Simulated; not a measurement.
**linear Pd chain: one chain at several levels of theory**

Wanted: the relaxed geometry and the open channels of the linear Pd chain, by several methods.

Program: an electronic-structure code. Level of theory: DFT PBE, plane waves, PAW; relaxation of a chain's period, in the first sound run; inputs show where later runs differ. Results are calculated unless marked as measured.

This is a report of a sequence of runs, with most program output left out.

## 1. The structure

The cell holds 1 atom: 1 Pd. Cell: a = 7.500 Å, b = 7.500 Å, c = 2.585 Å, α = 90.0°, β = 90.0°, γ = 90.0°. Vacuum lies along a and b. The structure's axis is c.

## 2. Relaxation of atoms and period, level PBE, cutoff 420 eV

Band widths follow the bond lengths, so the chain is relaxed first. The atoms and the third cell vector are free; the box across stays fixed as vacuum. Moments are seeded so that a magnetic state can form if it lies lower. A Fermi-Dirac smearing is set since the result may be a metal. The pressure printed is a third of the stress's trace over the whole box, vacuum included; only the stress along the axis is relaxed.

Contents of input.yaml:

```yaml
crystal:
  lattice:
    - [7.5, 0.0, 0.0]
    - [0.0, 7.5, 0.0]
    - [0.0, 0.0, 2.5854]
  atoms:
    - { symbol: Pd, position: [0.5, 0.5, 0.0], spin: 0.6 }
magnetization:
  spin_polarized: true
kpoints:
  mp_grid: { grid: [1, 1, 31] }
scf:
  occupations: { method: fermi_dirac, width: 0.05 }
hamiltonian:
  xc: pbe
relax:
  cell: { fix: [a, b, alpha, beta, gamma] }
  max_steps: 60
```

Started as:

```bash
$ dft run input.yaml --threads 4 --pin off --max-ram 8192MiB --backend cpu --events-out ev --progress --plain --runs-dir out
```

Run time: 6.3 s. Hardware: 4 threads of Arm Neoverse V1, shared host; peak memory 0.34 GiB.

Relaxation path:

```
step  energy less that of the first step (eV)  largest force component (eV/Å)  pressure (GPa)  volume (Å³)
   1                                   0.0000                          0.0000           -0.75       145.43
   2                                  -0.0471                          0.0000           -0.41       140.52
   3                                  -0.0605                          0.0000           -0.08       136.01
  4*                                  -0.0594                          0.0000           -0.08       136.01
```

Relaxation steps marked * repeat the geometry before them on a plane-wave basis chosen anew for their cell, so energy and pressure can jump there.

```
cell as run  before  after  change
      c (Å)   2.585  2.418  -6.5 %
```

The relaxed structure:

```xyz
1
Lattice="7.5000 0.0000 0.0000 0.0000 7.5000 0.0000 0.0000 0.0000 2.4179" Properties=species:S:1:pos:R:3
Pd    3.7500    3.7500    0.0000
```

This step gave:

```
energy at zero smearing    : -6970.3671 eV
total moment               : 0.2697 μB
absolute moment            : 0.2703 μB
cell length along the wire : 2.418 Å
```

Site moment by atom:

```
atom  site moment (μB)
 Pd1             0.237
```

The cell's length comes to 2.418 Å with an absolute moment of 0.27 μB a cell.

## 3. The perfect wire, level PBE, cutoff 420 eV

This step: DFT PBE, plane waves, PAW; channels and complex bands of a perfect chain.

At the relaxed period the Bloch states of the perfect chain are found at each energy: those that move forward count the open channels, and those that decay describe how a disturbance dies away inside the wire itself. An energy step of 0.035 eV is under the 0.039 eV that the program asks for its thermal average at 300 K.

Contents of input.yaml:

```yaml
crystal:
  lattice:
    - [7.5, 0.0, 0.0]
    - [0.0, 7.5, 0.0]
    - [0.0, 0.0, 2.4179482954]
  atoms:
    - { symbol: Pd, position: [0.5, 0.5, 0.0], spin: 0.24 }
magnetization:
  spin_polarized: true
kpoints:
  mp_grid: { grid: [1, 1, 34] }
  band_path: { path: ["Γ", Z], npoints: 60 }
scf:
  occupations: { method: fermi_dirac, width: 0.05 }
hamiltonian:
  xc: pbe
output:
  transmission:
    e_range: [-2, 2]
    de: 0.035
    kmesh: [1, 1]
    reduced_basis: true
    leads: [[0, 0]]
  dos: { projected: true, e_range: [-6, 4] }
  write_potential: true
  write_density: true
  volumetric_format: npy
  elf: true
```

Elapsed: 18 s, on 4 threads; peak memory 0.37 GiB; 62 s of CPU time.

Numbers from this step:

```
energy at zero smearing                                   : -6970.3665 eV
total moment                                              : 0.1847 μB
absolute moment                                           : 0.1849 μB
channels at the energy nearest the Fermi level, spin up   : 4
channels at the energy nearest the Fermi level, spin down : 4
conductance of the lead as this run defines it            : 3.981 G₀
band gap                                                  : 0 eV
```

Open channels of the lead against energy, zero at the Fermi level:

```
energy (eV)  spin up  spin down
     -2.000        3          3
     -1.790        3          3
     -1.615        3          3
     -1.405        5          3
     -1.195        5          5
     -0.985        5          5
     -0.810        5          5
     -0.600        4          4
     -0.390        4          4
     -0.215        4          4
     -0.005        4          4
      0.205        1          4
      0.415        1          1
      0.590        1          1
      0.800        1          1
      1.010        1          1
      1.185        1          1
      1.395        1          1
      1.605        1          1
      1.815        1          1
```

Spin up; the slowest values at each energy, most degenerate partners merged, listed up to 1.5 1/Å. The Im kz of the slowest decaying states by energy, zero at the Fermi level:

```
energy (eV)  decay 1 (Å⁻¹)  decay 2 (Å⁻¹)  decay 3 (Å⁻¹)  decay 4 (Å⁻¹)
     -2.000          0.670          0.683          0.688           1.39
     -1.790          0.556          0.561          0.615           1.37
     -1.615          0.404          0.411          0.564           1.35
     -1.405          0.496           1.33           1.33           1.47
     -1.195          0.417           1.31           1.31           1.45
     -0.985          0.318           1.29           1.29           1.42
     -0.810          0.202           1.27           1.28           1.41
     -0.600          0.295          0.296           1.25           1.26
     -0.390          0.489          0.489           1.22           1.24
     -0.215          0.590          0.590           1.20           1.22
     -0.005          0.680          0.680           1.18           1.20
      0.205          0.107          0.112          0.751          0.751
      0.415          0.182          0.226          0.808          0.808
      0.590          0.221          0.288          0.849           1.11
      0.800          0.256          0.348          0.892          0.892
      1.010          0.280          0.397          0.929          0.929
      1.185          0.296          0.433          0.956          0.956
      1.395          0.309          0.471          0.986          0.986
      1.605          0.317          0.504          0.975           1.01
      1.815          0.320          0.534          0.945           1.02
```

Spin down; the slowest values at each energy, most degenerate partners merged, listed up to 1.5 1/Å. The Im kz of the slowest decaying states by energy, zero at the Fermi level:

```
energy (eV)  decay 1 (Å⁻¹)  decay 2 (Å⁻¹)  decay 3 (Å⁻¹)  decay 4 (Å⁻¹)
    -2.0000          0.685          0.723          0.729           1.39
    -1.7550          0.588          0.593          0.621           1.37
    -1.5100          0.380          0.387          0.550           1.34
    -1.2650          0.467           1.32           1.32           1.45
    -0.9850          0.348           1.29           1.30           1.43
    -0.7400          0.191           1.26           1.27           1.40
    -0.4950          0.315          0.316           1.24           1.25
    -0.2500          0.521          0.521           1.21           1.22
    -0.0050          0.644          0.644           1.18           1.20
     0.2400          0.732          0.733           1.15           1.17
     0.4850          0.151          0.204          0.802          0.802
     0.7650          0.219          0.304          0.866          0.866
     1.0100          0.257          0.369          0.912          0.912
     1.2550          0.282          0.422          0.952          0.952
     1.5000          0.299          0.467          0.986          0.986
     1.7450          0.308          0.506          0.957           1.02
```

Electronic bands along the path, in eV, zero at the Fermi level:

```
  point   up 7   up 8   up 9  up 10  down 7  down 8  down 9  down 10
      Γ  -1.43  -0.69   0.11   0.11   -1.35   -0.63    0.27     0.27
halfway  -1.86  -1.08  -1.08   0.64   -1.72   -1.00   -0.99     0.69
      Z  -0.71  -0.70   0.14   5.20   -0.62   -0.62    0.26     5.23
```

Spin density in the ca plane at fractional y = 0.500, with atoms of Pd within 0.2 Å of it.

Ten even steps from '0' (0.00 e/Å³) to '9' (0.17 e/Å³), each cell a mean:
```
0000000000000
0000000000000
0000000000000
0000000000000
0000000000000
0000000000000
0000000000000
0000000000000
0000000000000
0111000000111
2463100001364
6995100001599
3684100001486
0232000000232
0000000000000
0000000000000
0000000000000
0000000000000
0000000000000
0000000000000
0000000000000
0000000000000
0000000000000
0000000000000
```
Columns run along c (2.4 Å), rows up along a (7.5 Å). Atoms in or near the plane, at fractional coordinates: Pd at (0.00, 0.50).

ELF in the ca plane at fractional y = 0.500, with atoms of Pd within 0.2 Å of it. It is the smooth field of the valence electrons, not physical close to the nuclei.

Ten even steps from '_' (0.01) to '@' (0.53), each cell a mean:
```
__________________________
__________________________
__________________________
........____________......
..........................
::::::::............::::::
::::::::::::::::::::::::::
--------------------------
****++==------------==++**
@@@@%%##++--------++##%%@@
%%%%@@@@##++----++##@@@@%%
==**%%@@%%++----++%%@@%%**
**##@@@@%%++----++%%@@@@##
@@@@@@%%**==----==**%%@@@@
%%##**++==--------==++**##
====--------------------==
----::::::::::::::::::::--
::::::::::::....::::::::::
..........................
..........________........
__________________________
__________________________
__________________________
__________________________
```
Columns run along c (2.4 Å), rows up along a (7.5 Å). Atoms in or near the plane, at fractional coordinates: Pd at (0.00, 0.50).

Electrostatic potential energy in the ca plane at fractional y = 0.500, with atoms of Pd within 0.2 Å of it. With pseudopotentials it is smooth inside the atoms' cores, unlike the true potential.

Ten even steps from '_' (-62 eV) to '@' (3 eV), each cell a mean:
```
@@@@@@@@@@@@@@@@@@@@@@@@@@
@@@@@@@@@@@@@@@@@@@@@@@@@@
@@@@@@@@@@@@@@@@@@@@@@@@@@
@@@@@@@@@@@@@@@@@@@@@@@@@@
@@@@@@@@@@@@@@@@@@@@@@@@@@
@@@@@@@@@@@@@@@@@@@@@@@@@@
@@@@@@@@@@@@@@@@@@@@@@@@@@
@@@@@@@@@@@@@@@@@@@@@@@@@@
####%%%%@@@@@@@@@@@@%%%%##
--==++**##%%@@@@%%##**++==
____..--++##%%%%##++--..__
______..==##%%%%##==..____
______::++##%%%%##++::____
::::--++##%%%%%%%%##++--::
****##%%%%@@@@@@@@%%%%##**
%%@@@@@@@@@@@@@@@@@@@@@@@@
@@@@@@@@@@@@@@@@@@@@@@@@@@
@@@@@@@@@@@@@@@@@@@@@@@@@@
@@@@@@@@@@@@@@@@@@@@@@@@@@
@@@@@@@@@@@@@@@@@@@@@@@@@@
@@@@@@@@@@@@@@@@@@@@@@@@@@
@@@@@@@@@@@@@@@@@@@@@@@@@@
@@@@@@@@@@@@@@@@@@@@@@@@@@
@@@@@@@@@@@@@@@@@@@@@@@@@@
```
Columns run along c (2.4 Å; values clipped at the 3rd and 97th percentile), rows up along a (7.5 Å). Atoms in or near the plane, at fractional coordinates: Pd at (0.00, 0.50).

By hand: the program gives 5.4832 × 10^14 S/m² over the cell's cross-section of 56.25 Å² = 5.625 × 10^-19 m², so one cell conducts 3.084 × 10^-4 S. Divided by G0 = 2e²/h = 7.748 × 10^-5 S this is 3.98 G0, a resistance of 3.24 kΩ.

At the computed energy nearest the Fermi level there are 4 spin-up and 4 spin-down channels, and the thermal average gives 3.98 G₀.

## 4. Relaxation of atoms and period, cutoff 500 eV

This step: DFT r2SCAN, plane waves, PAW; relaxation of a chain's period.

The relaxation is repeated under another functional. r2SCAN also reads the kinetic-energy density; it often gives larger moments and wider gaps than PBE, at a higher cost. Against the first PBE run of this kind, the cutoff is 500 eV against 420.

input.yaml, the sections that differ from step 3:

```yaml
crystal:
  lattice:
    - [7.5, 0.0, 0.0]
    - [0.0, 7.5, 0.0]
    - [0.0, 0.0, 2.5854]
  atoms:
    - { symbol: Pd, position: [0.5, 0.5, 0.0], spin: 0.6 }
kpoints:
  mp_grid: { grid: [1, 1, 31] }
hamiltonian:
  xc: r2scan
relax:
  cell: { fix: [a, b, alpha, beta, gamma] }
  max_steps: 60
# magnetization, scf: as in step 3
# output: removed
```

Wall time 26 s (4 threads); peak memory 0.65 GiB.

Relaxation path:

```
step  energy less that of the first step (eV)  largest force component (eV/Å)  pressure (GPa)  volume (Å³)
   1                                   0.0000                          0.0000           -0.90       145.43
   2                                  -0.0750                          0.0000           -0.51       139.38
   3                                  -0.0807                          0.0000            0.35       133.07
   4                                  -0.0908                          0.0000           -0.07       135.70
   5                                  -0.0908                          0.0000           -0.09       135.81
  6*                                  -0.0890                          0.0000           -0.09       135.81
```

Relaxation steps marked * repeat the geometry before them on a plane-wave basis chosen anew for their cell, so energy and pressure can jump there.

```
cell as run  before  after  change
      c (Å)   2.585  2.414  -6.6 %
```

Final coordinates:

```
Pd
1.0
     7.50000    0.00000    0.00000
     0.00000    7.50000    0.00000
     0.00000    0.00000    2.41447
Pd
1
Direct
  0.50000 0.50000 0.00000
```

The cell's length comes to 2.414 Å, -0.1 % against the first run, with an absolute moment of 0.75 μB a cell.

## 5. The perfect wire, level r2SCAN, cutoff 500 eV

This step: DFT r2SCAN, plane waves, PAW; channels and complex bands of a perfect chain.

The channels are counted again under r2SCAN, at the period that it gave. Its window is narrower, to save time.

input.yaml, the sections that differ from step 4:

```yaml
crystal:
  lattice:
    - [7.5, 0.0, 0.0]
    - [0.0, 7.5, 0.0]
    - [0.0, 0.0, 2.4144730123]
  atoms:
    - { symbol: Pd, position: [0.5, 0.5, 0.0], spin: 0.64 }
kpoints:
  mp_grid: { grid: [1, 1, 34] }
  band_path: { path: ["Γ", Z], npoints: 60 }
output:
  transmission:
    e_range: [-0.7, 0.7]
    de: 0.035
    kmesh: [1, 1]
    reduced_basis: true
    leads: [[0, 0]]
  dos: { projected: true, e_range: [-6, 4] }
# magnetization, scf, hamiltonian: as in step 4
# relax: removed
```

Wall time 24 s (4 threads); peak memory 0.69 GiB; 88 s of CPU time.

At the computed energy nearest the Fermi level there are 1 spin-up and 4 spin-down channels, and the thermal average gives 2.50 G₀.

## 6. The relaxed wire

This step: DFT PBEsol, plane waves, PAW; relaxation of a chain's period.

The relaxation is repeated under another functional. PBEsol weakens PBE's gradient terms and usually lands between LDA and PBE.

input.yaml, the sections that differ from step 5:

```yaml
crystal:
  lattice:
    - [7.5, 0.0, 0.0]
    - [0.0, 7.5, 0.0]
    - [0.0, 0.0, 2.5854]
  atoms:
    - { symbol: Pd, position: [0.5, 0.5, 0.0], spin: 0.6 }
kpoints:
  mp_grid: { grid: [1, 1, 31] }
hamiltonian:
  xc: pbesol
relax:
  cell: { fix: [a, b, alpha, beta, gamma] }
  max_steps: 60
# magnetization, scf: as in step 5
# output: removed
```

Wall time 10 s (4 threads); peak memory 0.35 GiB; 38 s of CPU time.

Step by step:

```
step  energy less that of the first step (eV)  largest force component (eV/Å)  pressure (GPa)  volume (Å³)
   1                                   0.0000                          0.0000           -1.04       145.43
   2                                  -0.1021                          0.0000           -0.67       138.33
   3                                  -0.1334                          0.0000            0.19       131.24
   4                                  -0.1369                          0.0000           -0.17       133.46
   5                                  -0.1374                          0.0000           -0.08       132.89
  6*                                  -0.1363                          0.0000           -0.08       132.89
```

Relaxation steps marked * repeat the geometry before them on a plane-wave basis chosen anew for their cell, so energy and pressure can jump there.

```
cell as run  before  after  change
      c (Å)   2.585  2.362  -8.6 %
```

The relaxed structure:

```cif
data_structure
_symmetry_space_group_name_H-M 'P 1'
_symmetry_Int_Tables_number 1
_cell_length_a 7.5000
_cell_length_b 7.5000
_cell_length_c 2.3625
_cell_angle_alpha 90.000
_cell_angle_beta 90.000
_cell_angle_gamma 90.000
_cell_volume 132.89
loop_
_atom_site_label
_atom_site_type_symbol
_atom_site_fract_x
_atom_site_fract_y
_atom_site_fract_z
_atom_site_occupancy
Pd1 Pd 0.50000 0.50000 0.00000 1
```

The cell's length comes to 2.362 Å, -2.3 % against the first run, with no moment.

The cell shrank by 8.6 % in its periodic edges.

## 7. The wire at its relaxed period, level PBEsol, cutoff 420 eV

This step: DFT PBEsol, plane waves, PAW; channels and complex bands of a perfect chain.

The channels are counted again under PBEsol, at the period that it gave.

Contents of input.yaml:

```yaml
crystal:
  lattice:
    - [7.5, 0.0, 0.0]
    - [0.0, 7.5, 0.0]
    - [0.0, 0.0, 2.3624595857]
  atoms:
    - { symbol: Pd, position: [0.5, 0.5, 0.0] }
kpoints:
  mp_grid: { grid: [1, 1, 34] }
  band_path: { path: ["Γ", Z], npoints: 60 }
scf:
  occupations: { method: fermi_dirac, width: 0.05 }
hamiltonian:
  xc: pbesol
output:
  transmission:
    e_range: [-2, 2]
    de: 0.035
    kmesh: [1, 1]
    reduced_basis: true
    leads: [[0, 0]]
  dos: { projected: true, e_range: [-6, 4] }
```

Wall time 8.3 s (4 threads); peak memory 0.38 GiB; 27 s of CPU time.

Table of open channels of the lead, one spin by energy, zero at the Fermi level:

energy (eV), open channels of the lead, one spin and a bar from the least value:
```
   -2.000       3.00 ###############
   -1.790       3.00 ###############
   -1.615       3.00 ###############
   -1.405       5.00 ##############################
   -1.195       5.00 ##############################
   -0.985       5.00 ##############################
   -0.810       5.00 ##############################
   -0.600       4.00 ######################
   -0.390       4.00 ######################
   -0.215       4.00 ######################
   -0.005       4.00 ######################
    0.205       4.00 ######################
    0.415       1.00 
    0.590       1.00 
    0.800       1.00 
    1.010       1.00 
    1.185       1.00 
    1.395       1.00 
    1.605       1.00 
    1.815       1.00
```

At the computed energy nearest the Fermi level there are 4 channels a spin, and the thermal average gives 4.00 G₀.

(Part 1 of 2 ends here.)

[Logs are printed without paths, hosts, clocks, repeated set-up lines and the standing remarks that a program may print on its own settings, such as how far it seeks lower states.]

[Hosts, paths, dates, database ids (printed as entryN), source tags and the programs' standing remarks are cut or masked in the printed files.]
